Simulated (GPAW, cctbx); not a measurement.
# What do these deviations say about the bonding?

SrCu2Pb2, I4/mmm (no. 139), a = 4.7100 Å, b = 4.7100 Å, c = 11.3581 Å, α = 90.00°, β = 90.00°, γ = 90.00°.

```csv
atom,mult.,x,y,z
Pb1,4,1/2,1/2,0.1351
Sr1,2,0,0,0
Cu1,4,1/2,0,1/4
```

The start was made by putting kin elements into a known structure type; the compound need not exist, or be stable, in this form.

Absolute values of the static structure factors of the conventional cell from DFT (PBE, GPAW) against free spherical atoms, in electrons:

```
hkl  d (Å)  free atoms  crystal
002  5.679       79.37    79.42
101  4.351      134.26   134.41
110  3.330      257.62   257.78
103  2.951      301.27   301.21
112  2.873      123.30   123.00
004  2.840      117.37   117.92
200  2.355      424.66   423.60
202  2.175       65.79    64.97
114  2.161      290.84   289.84
211  2.071      118.45   118.19
```

**Question.** Which way does charge move, and which reflections show it best?

Project each element's phase sum on the total phase. At low angle |F| should rise if density moves to atoms that scatter in phase and fall if it moves to atoms that scatter against it.

| hkl | Pb in phase | Sr in phase | Cu in phase | change (e) | (%) |
| --- | --- | --- | --- | --- | --- |
| 002 | +0.5 | -2.0 | +4.0 | +0.05 | +0.1 |
| 101 | +2.6 | -2.0 | 0.0 | +0.14 | +0.1 |
| 110 | +4.0 | +2.0 | -4.0 | +0.16 | +0.1 |
| 103 | +3.3 | +2.0 | 0.0 | -0.06 | 0.0 |
| 112 | -0.5 | +2.0 | +4.0 | -0.30 | -0.2 |
| 004 | +3.9 | -2.0 | -4.0 | +0.54 | +0.5 |
| 200 | +4.0 | +2.0 | +4.0 | -1.06 | -0.2 |
| 202 | +0.5 | -2.0 | +4.0 | -0.82 | -1.3 |

Low-angle reflections that set elements apart and change by more than 0.05 e: 101, 110, 103, 112, 004 and 202. The real-space density gives Voronoi charges Pb -0.07, Sr +0.23, Cu -0.05 e. The signs that these charges predict hold for 101, 103, 112 and 004 and fail for 110 and 202, so the simple rule can't give the direction here. The reflections see the density near the nuclei and the atoms' change of size and shape; Voronoi cells count what crosses the midplanes.

What the underlying runs cost (SrCu2Pb2), on shared hosts:

| program | run | level | atoms | k-mesh | cutoff | hardware | wall time |
| --- | --- | --- | --- | --- | --- | --- | --- |
| GPAW | relaxation | PBE | 5 | 5×5×5 | 570 eV | 4 MPI ranks of Arm Neoverse V1 | 7.6 min |
| GPAW | SCF and density | PBE | 5 | 6×6×6 | 450 eV | 4 MPI ranks of Arm Neoverse V1 | 49 s |
| cctbx | structure factors | – | – | – | – | 1 thread of Arm Neoverse V1 | 0.42 s |

Each time is that of one step. Some steps read the files of earlier runs, which need not all be listed here.

[Outputs are excerpts: Python notices, other lines and further rows are left out; steps that failed or that the build refused (PBEsol, TPSS) are not shown.]

[Logs are printed without paths, hosts, clocks, repeated set-up lines and the standing remarks that a program may print on its own settings, such as how far it seeks lower states.]
